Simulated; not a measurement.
# Vibrations at B_Si in Si (Fd-3m)

Which modes are local to B_Si in Si (Fd-3m), and how do they shift with mass?

Main program and level: unnamed code; plane-wave PAW DFT, PBE; finite-displacement force constants among the atoms nearest to a defect, the others at rest; PAW set soft_1.

## (1) Set-up

The cell holds 64 atoms: 63 Si and 1 B. Its edges and angles: a = 10.939 Å, b = 10.939 Å, c = 10.939 Å, α = 90.0°, β = 90.0°, γ = 90.0°. It derives from Si (space group Fd-3m). Nearest the centre at fractional (0.500, 0.500, 0.500): B57 at 0.00 Å, Si16 at 2.10 Å, Si61 at 2.10 Å, Si23 at 2.10 Å, Si38 at 2.10 Å, Si27 at 3.79 Å, Si42 at 3.80 Å, Si58 at 3.80 Å. The cell carries charge −1.

The cell's shortest repeat is 10.9 Å.

## (2) Vibrational modes, charge −1

Displacing only the atoms next to the defect is far cheaper than the whole cell and serves for modes that stay there; each atom costs up to six self-consistent solves.

The 5 atoms nearest to the defect's light atom are displaced in turn, the others stay at rest.

Contents of phon.qm1/input.yaml:

```yaml
crystal:
  lattice:
    - [10.93908597, 0.0, 0.0]
    - [0.0, 10.93908597, 0.0]
    - [0.0, 0.0, 10.93908597]
  atoms:
    - { symbol: Si, position: [0.00011445226, 4.785947e-05, -0.00029678083] }
    - { symbol: Si, position: [-0.00010387247, 0.25036291373, 0.25007167037] }
    - { symbol: Si, position: [0.25042114153, -0.00014698826, 0.25004795501] }
    - { symbol: Si, position: [0.25044612129, 0.25036709056, -0.00045088695] }
    - { symbol: Si, position: [0.12513493726, 0.12509559781, 0.12477153294] }
    - { symbol: Si, position: [0.1260730287, 0.37503109583, 0.37472875287] }
    - { symbol: Si, position: [0.37511106566, 0.12599763018, 0.37470839819] }
    - { symbol: Si, position: [0.37513331997, 0.37504963342, 0.12567277494] }
    - { symbol: Si, position: [9.982883e-05, 1.196531e-05, 0.49973268953] }
    - { symbol: Si, position: [0.00028342502, 0.25037696781, 0.74938072965] }
    - { symbol: Si, position: [0.25044456463, 0.00018365125, 0.74937628107] }
    - { symbol: Si, position: [0.25463068047, 0.25454171616, 0.50094826063] }
    - { symbol: Si, position: [0.12697977198, 0.12689939497, 0.62415476167] }
    - { symbol: Si, position: [0.12698718301, 0.37560169256, 0.87284626678] }
    - { symbol: Si, position: [0.3756646258, 0.12687664, 0.87286063897] }
    - { symbol: Si, position: [0.38926424294, 0.38919097864, 0.61054779189] }
    - { symbol: Si, position: [0.00010277467, 0.50000247193, -0.00026085873] }
    - { symbol: Si, position: [0.00028232029, 0.74970317031, 0.25005503259] }
    - { symbol: Si, position: [0.25463952669, 0.50124783417, 0.25424979513] }
    - { symbol: Si, position: [0.25044195725, 0.74966736891, -9.798853e-05] }
    - { symbol: Si, position: [0.12697817652, 0.62444366308, 0.12660992142] }
    - { symbol: Si, position: [0.12698810449, 0.87314468507, 0.37530204912] }
    - { symbol: Si, position: [0.38927962489, 0.61081781518, 0.38893040082] }
    - { symbol: Si, position: [0.3756629911, 0.87313253467, 0.12661116523] }
    - { symbol: Si, position: [0.00010511893, 0.50004112403, 0.49969951749] }
    - { symbol: Si, position: [-9.85067e-05, 0.74968082938, 0.74940181887] }
    - { symbol: Si, position: [0.25461195599, 0.49878925807, 0.74517972156] }
    - { symbol: Si, position: [0.25463839973, 0.745488472, 0.49849621925] }
    - { symbol: Si, position: [0.12605255759, 0.6250265051, 0.62471071312] }
    - { symbol: Si, position: [0.12515149063, 0.87496445575, 0.8746761186] }
    - { symbol: Si, position: [0.37511159127, 0.6250139897, 0.87373228307] }
    - { symbol: Si, position: [0.37513755192, 0.87406183482, 0.62469582092] }
    - { symbol: Si, position: [0.50010365447, 4.28297e-06, -0.0002641115] }
    - { symbol: Si, position: [0.50134248772, 0.25456349908, 0.25424242935] }
    - { symbol: Si, position: [0.7497641253, 0.00018645168, 0.25006617009] }
    - { symbol: Si, position: [0.74976529312, 0.25034943323, -9.896291e-05] }
    - { symbol: Si, position: [0.62453082273, 0.12689346418, 0.12660895567] }
    - { symbol: Si, position: [0.61091624306, 0.38920797882, 0.38891018548] }
    - { symbol: Si, position: [0.87320954248, 0.12688990069, 0.37531478953] }
    - { symbol: Si, position: [0.87319918102, 0.37560013133, 0.12661310052] }
    - { symbol: Si, position: [0.50010997279, 4.375013e-05, 0.49970382232] }
    - { symbol: Si, position: [0.49883885246, 0.25454439855, 0.74521196434] }
    - { symbol: Si, position: [0.74974270929, -0.00015100971, 0.74937538405] }
    - { symbol: Si, position: [0.74557354307, 0.25456105977, 0.49849514554] }
    - { symbol: Si, position: [0.62507352723, 0.12601424894, 0.62471164134] }
    - { symbol: Si, position: [0.62509281911, 0.37502158684, 0.87375302272] }
    - { symbol: Si, position: [0.8750492923, 0.12507589778, 0.8746512095] }
    - { symbol: Si, position: [0.87415042969, 0.37504877059, 0.62469487627] }
    - { symbol: Si, position: [0.50011203859, 0.50003955168, -0.00029769932] }
    - { symbol: Si, position: [0.49884365642, 0.7454785655, 0.25427465773] }
    - { symbol: Si, position: [0.74554846049, 0.49880227509, 0.25425132869] }
    - { symbol: Si, position: [0.74977587289, 0.74968634134, -0.00044312792] }
    - { symbol: Si, position: [0.62507775725, 0.62502928829, 0.12569425897] }
    - { symbol: Si, position: [0.62508275663, 0.87403897037, 0.37473850424] }
    - { symbol: Si, position: [0.87412844893, 0.62501849864, 0.37471437781] }
    - { symbol: Si, position: [0.87507037304, 0.87499635889, 0.12475642152] }
    - { symbol: B, position: [0.50009367364, 0.49999731561, 0.49974032483] }
    - { symbol: Si, position: [0.50135436252, 0.74549219391, 0.74518415846] }
    - { symbol: Si, position: [0.74557639848, 0.50124744446, 0.74519415223] }
    - { symbol: Si, position: [0.74556646581, 0.74547220399, 0.5009627858] }
    - { symbol: Si, position: [0.6109147868, 0.61081430423, 0.61054320128] }
    - { symbol: Si, position: [0.62453745708, 0.8731380619, 0.87285457664] }
    - { symbol: Si, position: [0.87322209235, 0.62442805865, 0.87286703845] }
    - { symbol: Si, position: [0.87320796677, 0.87313913566, 0.6241566221] }
  host:
    repeats: [2, 2, 2]
    atoms:
      - { symbol: Si, position: [0.0, 0.0, 0.0] }
      - { symbol: Si, position: [0.0, 0.5, 0.5] }
      # ... 6 more atoms of the perfect host
total_charge: -1
basis:
  ecutwfc: 420
  xc_grid: 2
hamiltonian:
  xc: pbe
  pseudopotentials: { kind: paw, paw: { folder: soft_1 } }
kpoints:
  mp_grid: { grid: [1, 1, 1] }
scf:
  occupations: { method: fermi_dirac, width: 0.01 }
  max_iter: 60
output: {}
checkpoint:
  read: "../qm1.relax_smeared.run"
  write: "../phon.qm1.run"
  compress: false
  write_wavefunctions: false
  write_every: 100000
phonons:
  supercell: [1, 1, 1]
  displaced_sites: [15, 22, 37, 56, 60]
```

Started as:

```bash
> dft run input.yaml --threads 4 --pin off --max-ram 7536MiB --backend cpu --events-out ev --progress --plain --runs-dir out
```

Numbers of over 12 decimals in the logs are rounded to 6 here.

Output:

```text
[... repeated set-up lines and file paths are left out, and long positions are rounded to six places ...]
Warning: at least one further symmetry operation maps every atom of the structure, as the run holds it, onto an atom to within 3.74e-5 (fractional), and is not used: no operation is sought that the atoms, as the run holds them, miss by more than 2.00e-5, [...]
Engine: dft, aarch64-unknown-linux-gnu
Pseudopotentials: kind: paw
Pseudopotential: Si, paw, valence charge 4, recommended cutoff 420 eV (normal), soft_1/Si.paw
Pseudopotential: B, paw, valence charge 3, recommended cutoff 420 eV (normal), soft_1/B.paw
Functional definition: PBE
  parameter kappa = 0.804
  parameter beta = 0.066725
  exchange = pbe_x(kappa = kappa, mu = beta*pi^2/3)
  correlation = pbe_c(beta = beta)
Crystal: 64 atoms, lattice volume = 1309.010 Å³
Basis set: ecut = 420 eV, 25677 PW (Γ), exchange–correlation on 150×150×150 points (8 copies of the dense FFT grid, shifted against one another)
Bands: 192, of which v1, the nominal top of the filled ones, is band 128 counted from 1 (127 counted from 0)
Symmetry: 1 space group operations
k-points: 1
Non-local potential: Si, projectors of the file, l = 0: 2, l = 1: 2, l = 2: 1
Non-local potential: B, projectors of the file, l = 0: 2, l = 1: 2, l = 2: 1
PAW form: soft (Blöchl's): semilocal exchange-correlation on the pseudo side does not see the compensation charge
PAW one-centre angular grid: Si, 110 points (default); XC on 64 Gauss nodes
PAW one-centre angular grid: B, 110 points (default); XC on 64 Gauss nodes
Initial density: read from a saved state, or passed on in memory by an earlier SCF of this step, an earlier step, the calling program or the single point that the run made first
Initial wavefunctions: those read from a saved state, or passed on in memory by an earlier step or the calling program
Functional: x = pbe(κ = 0.804, μ = 0.219515), c = pbe(β = 0.066725)
iter 1 solved again at ethr=7.77e-12 eV; its pass at ethr=3.10e-3 eV (dr2=1.99e-8 eV) is discarded
SCF iter   1: F=—  HF=-40198.594339 eV  |F-HF|=—  |Δ(HF+E_count)|=         —  Δρ=7.39e-7  dr2=1.99e-8  ethr=7.77e-12  ⟨swp⟩=3.0  Hψ=546  notcnv=0
preconditioner: auto → Resta (q_TF=auto, 2.079 Å⁻¹)  ε∞=5.4  [insulator: Δε(μ)=0.670 eV  Ē_g=7.792 eV  σ=0.010 eV  W_gap=1.00  n_scr=202 (ndim 8)  ℏωp=16.4 eV  f_vac=0.000  D(μ)=0.00/eV (n_scr^D=0)  ε∞_Penn≈5.4]
SCF iter   2: F=—  HF=-40198.594339 eV  |F-HF|=—  |Δ(HF+E_count)|=   1.73e-9  Δρ=4.63e-7  dr2=5.61e-9  ethr=7.77e-12  ⟨swp⟩=1.0  Hψ=192  notcnv=0
SCF iter   3: F=—  HF=-40198.594339 eV  |F-HF|=—  |Δ(HF+E_count)|=   2.90e-9  Δρ=1.50e-7  dr2=5.92e-10  ethr=2.19e-12  ⟨swp⟩=3.0  Hψ=359  notcnv=0
SCF iter   4: F=-40198.594339 eV  HF=-40198.594339 eV  |F-HF|=7.28e-12  |Δ(HF+E_count)|=  4.37e-10  Δρ=2.58e-8  dr2=1.49e-11  ethr=1.00e-12  ⟨swp⟩=4.0  Hψ=711  notcnv=0
SCF 1 converged in 4 iterations: F = -40198.594339 eV  dr2 = 1.49e-11
[...]
SCF 2 converged in 8 iterations: F = -40198.594303 eV  dr2 = 4.43e-13
[...]
SCF 3 converged in 7 iterations: F = -40198.594299 eV  dr2 = 3.23e-12
[...]
SCF 4 converged in 8 iterations: F = -40198.594301 eV  dr2 = 4.48e-13
[...]
SCF 5 converged in 7 iterations: F = -40198.594300 eV  dr2 = 3.06e-12
[...]
SCF 6 converged in 7 iterations: F = -40198.594299 eV  dr2 = 6.10e-12
[...]
SCF 7 converged in 7 iterations: F = -40198.594302 eV  dr2 = 4.19e-12
[...]
SCF 8 converged in 8 iterations: F = -40198.594301 eV  dr2 = 4.37e-13
[...]
SCF 9 converged in 7 iterations: F = -40198.594301 eV  dr2 = 3.21e-12
[...]
SCF 10 converged in 8 iterations: F = -40198.594299 eV  dr2 = 3.64e-13
[...]
SCF 11 converged in 7 iterations: F = -40198.594302 eV  dr2 = 3.48e-12
[...]
SCF 12 converged in 8 iterations: F = -40198.594299 eV  dr2 = 4.47e-13
[...]
SCF 13 converged in 7 iterations: F = -40198.594302 eV  dr2 = 3.21e-12
[...]
SCF 14 converged in 7 iterations: F = -40198.594301 eV  dr2 = 4.62e-12
[...]
SCF 27 converged in 7 iterations: F = -40198.594302 eV  dr2 = 4.83e-12
[...]
SCF 28 converged in 8 iterations: F = -40198.594300 eV  dr2 = 4.43e-13
[...]
SCF 29 converged in 7 iterations: F = -40198.594301 eV  dr2 = 3.91e-12
[...]
SCF 30 converged in 8 iterations: F = -40198.594302 eV  dr2 = 4.33e-13
[...]
SCF 31 converged in 7 iterations: F = -40198.594300 eV  dr2 = 3.88e-12
SCF converged after 4 iterations
Free energy (F): -40198.594339 eV
Harris-Foulkes:  -40198.594339 eV  (|F-HF|=7.28e-12)
Internal energy: -40198.594339 eV  (E = F + TS)
E sigma→0 (E₀):  -40198.594339 eV
Fermi energy:    6.352421 eV
--- Per-component energies (eV) ---
  E_band       = 261.957273
  E_kinetic    = 2608.490236
  E_local      = -1649.227500  (includes V_loc(G=0)·N_el)
  E_nonlocal   = 1434.266778
  E_hartree    = 506.033297
  E_xc         = -3581.938248
  E_vxc        = -3037.304713  (∫ρ·V_xc dr)
  E_paw        = -32310.011161  (= ΣΔE_a)
  E_vpaw       = -106.336459  (= ΣTr[D̂ρ^β])
  E_aug_tail   = 0.002332  (compensation charges beyond the density's cutoff)
  E_ewald      = -7206.210072
  E_smearing   = -0.000000  (= −TS)
  E_closure    = 0.000000  (closes the sum)
  E_deformation_potential = -12.201457  (in the stress; not in F)
  Σ components = -40198.594339   (vs F -40198.594339, Δ=0.00e0)
--- Forces (eV/Å), atoms counted from 1 ---
  atom   1  Si    -0.00056455    -0.00079167    -0.00005794
  atom   2  Si    -0.00016396    -0.00020556     0.00026029
  [... 9 atoms left out ...]
  atom  12  Si    -0.00029464     0.00011234     0.00080061
  [... 3 atoms left out ...]
  atom  16  Si     0.00076318     0.00026117    -0.00044061
  [... 6 atoms left out ...]
  atom  23  Si    -0.00000211    -0.00044443    -0.00057665
  [... 3 atoms left out ...]
  atom  27  Si     0.00083203     0.00032263     0.00012469
  [... 10 atoms left out ...]
  atom  38  Si    -0.00037022    -0.00022292     0.00042508
  [... 3 atoms left out ...]
  atom  42  Si     0.00013914     0.00055245    -0.00036576
  [... 14 atoms left out ...]
  atom  57  B      0.00005117     0.00055816    -0.00029131
  atom  58  Si    -0.00032820     0.00009311    -0.00000613
  atom  59  Si    -0.00007729     0.00006205    -0.00015779
  [... 1 atom left out ...]
  atom  61  Si     0.00023188     0.00050047    -0.00005870
  [... 3 atoms left out ...]
  max |Σ_I F_I| component: 1.33e-6 eV/Å
--- Band table (eV) ---
  k-point 0: bands = ["-5.8146", "-4.7560", "-4.7560", "-4.7518", [... 184 left out ...] "10.6696", "10.7004", "10.7026", "10.7026"]
--- Phonons: 30 displaced members + reference (amplitude 0.0025 Å, Σ member SCF iterations 217) ---
  symmetry images taken by strict's conditions (phonons.symmetry_images: auto; settled by no image being taken that strict refuses)
  force constants formed among 5 of 64 sites (Si 15, Si 22, Si 37, B 56, Si 60); the other 59 at rest. The modes move the named sites alone.
  the frequencies, the zero-point energy and the sums are of the block with the acoustic sum rule laid on its rows. Row sums over every site: 5.3e-5 eV/Å² at the most
  transpose residual: 6.3e-5 eV/Å²
  largest component of a force at the reference: 7.6e-4 eV/Å on a named site, 1.5e-3 eV/Å on a site at rest
  frequencies among the named sites at Γ of the cell (cm⁻¹): 251.63 251.64 251.64 326.38 326.39 326.40 347.76 347.78 347.79 352.74 352.75 370.49 594.50 594.53 594.57
  unstable modes among the named sites: 0
  frequencies as built, with no sum rule (cm⁻¹): 251.63 251.64 251.64 326.38 326.39 326.40 347.76 347.78 347.79 352.74 352.75 370.49 594.50 594.53 594.57
  zero-point energy: 0.349447 eV/cell   skipped modes (ω ≤ 0): 0
  not written: the harmonic force-constant file, the file of eigenvectors (these modes' are written with the force constants), the density of states and the dispersion, which are of every site
```

The job ended after 2.7 min (4 threads of Arm Neoverse V1, shared host; peak memory 1.1 GiB; 11 min of CPU time).

Frequencies (cm⁻¹): 252, 252, 252, 326, 326, 326, 348, 348, 348, 353, 353, 370, 594, 595, 595.

The highest modes, neighbours within 0.3 cm⁻¹ together, with the atoms that hold the largest share of the mass-weighted motion:

```csv
mode (cm⁻¹),modes,mostly on,share
595,3,B57,0.82
370,1,4 Si atoms,1.00
353,2,4 Si atoms,1.00
348,3,4 Si atoms,1.00
326,3,4 Si atoms,1.00
```

Displacements in the mode at 595 cm⁻¹ (one member of the set), the longest set to 1:

```csv
atom,x,y,z
B57,-0.88,-0.24,0.42
Si16,0.14,0.10,-0.11
Si38,0.12,-0.04,-0.09
Si61,0.10,0.05,0.01
Si23,0.07,0.00,-0.02
```

The same force constants with one atom's mass changed (harmonic; one of equivalent atoms and modes; a selection: the three modes with most weight on each atom were tried, and rows pass where the shift fits the atom's share).

```csv
atom,mass (u),new mass (u),mode (cm⁻¹),with the new mass (cm⁻¹),old over new
B57,10.810,10.013,595,614,0.969
Si38,28.085,29.974,348,344,1.011
Si61,28.085,29.974,326,321,1.016
Si61,28.085,29.974,252,247,1.017
```

## (3) Results

```yaml
atoms_displaced: 5
highest_modes: 595 (3 modes), 370, 353 (2 modes), 348 (3 modes) cm⁻¹
highest_mode_lies_on: B57, share 0.82
```

**Reading.** The highest mode among the displaced atoms lies at 595 cm⁻¹, with a share of 0.82 on B57. More than 3 % above the host's highest zone-centre mode (503 cm⁻¹, from a linear-response run of the host's unit cell, which may be at another functional or a lower cutoff, so it is good to some per cent) lie 595 cm⁻¹ (3 modes, B57). A mode above the host's spectrum can't spread into the crystal, and holding atoms can only lower the highest mode, so that one is local unless the host has higher modes off the zone centre. In the relaxed cell the nearest neighbours of B57 are Si61 at 2.10 Å, Si38 at 2.10 Å and Si16 at 2.10 Å. Limits: harmonic modes at zero temperature, the far atoms held, one cell of 64 atoms sampled at the zone centre, and PBE's own bond lengths, which move frequencies by a few per cent.

[Logs are printed without paths, hosts, clocks, repeated set-up lines and the standing remarks that a program may print on its own settings, such as how far it seeks lower states.]

[Hosts, paths, dates, database ids (printed as entryN), source tags and the programs' standing remarks are cut or masked in the printed files.]

[For some hosts the program warned that the k-mesh of the response run may be too coarse for force constants and the static dielectric constant; such warnings are not shown here.]
